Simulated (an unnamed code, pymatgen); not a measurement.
**What cell gives these lines?**

The list is the powder pattern of one crystalline phase, taken with neutrons of λ = 2.52 Å. It contains Tl, Y and Cu.

Calculated pattern (pymatgen): kinematic powder neutron diffraction, constant wavelength, bound coherent scattering lengths of natural elements, Lorentz factor 1/(sin² θ cos θ), nuclear scattering alone, isotropic B of 0.93 Å² (Tl), 0.99 Å² (Y) and 1.12 Å² (Cu). Listed are lines of intensity 0.1 or more between 0° and 80°.

```
2θ (°)   d (Å)      I
30.655  4.7666   13.8
34.121  4.2947    0.2
46.520  3.1907    7.3
54.496  2.7520   19.5
63.832  2.3833   23.3
65.883  2.3171  100.0
71.856  2.1474   31.3
74.404  2.0839   44.2
```

Find the lattice, the cell and the symmetry.

A cell with hexagonal axes accounts for every line: 1/d² = 4(h² + hk + k²)/(3a²) + l²/c². Least squares over the listed lines gives 4/(3a²) = 0.044013 and 1/c² = 0.054217 Å⁻².

| 2θ (°) | 1/d² obs | hkl | 1/d² calc |
| --- | --- | --- | --- |
| 30.655 | 0.04401 | 100 | 0.04401 |
| 34.121 | 0.05422 | 001 | 0.05422 |
| 46.520 | 0.09823 | 101 | 0.09823 |
| 54.496 | 0.13204 | 110 | 0.13204 |
| 63.832 | 0.17605 | 200 | 0.17605 |
| 65.883 | 0.18626 | 111 | 0.18625 |
| 71.856 | 0.21687 | 002 | 0.21687 |
| 74.404 | 0.23027 | 201 | 0.23027 |

Cell: a = 5.5040 Å, c = 4.2947 Å; volume 112.7 Å³.

In the true structure no condition holds for general hkl: the lattice is primitive. The space group sets no further condition on zones or rows. Absences alone leave P3, P-3, P312, P321, P3m1, P31m, P-31m, P-3m1, P6, P-6, P6/m, P622, P6mm, P-6m2, P-62m and P6/mmm; intensities must choose among them.

The lines alone don't give the cell's content. In the model, 1 formula unit of YTl2Cu3 fills the cell, 18.8 Å³ a site, density 10.14 g/cm³.

Structure used (YTl₂Cu₃, P6/mmm (no. 191)):

| site | atom | x | y | z |
| --- | --- | --- | --- | --- |
| 2c | Tl | 2/3 | 1/3 | 0 |
| 1a | Y | 0 | 0 | 0 |
| 3g | Cu | 0 | 1/2 | 1/2 |

A made-up structure: cell and coordinates come from a PBEsol relaxation of a made-up starting structure.

Run times and hardware (YTl2Cu3), all on 4 threads of Arm Neoverse V1, shared host:

| program | run | level | atoms | k-mesh | cutoff | wall time |
| --- | --- | --- | --- | --- | --- | --- |
| pymatgen | neutron powder pattern | – | – | – | – | 1.6 s |
| unnamed code | cell relaxation | PBEsol, spin-polarised | 6 | 6×6×6 | 420 eV | 37 s |

[Logs are printed without paths, hosts, clocks, repeated set-up lines and the standing remarks that a program may print on its own settings, such as how far it seeks lower states.]

[A formula made up here can match a known compound.]
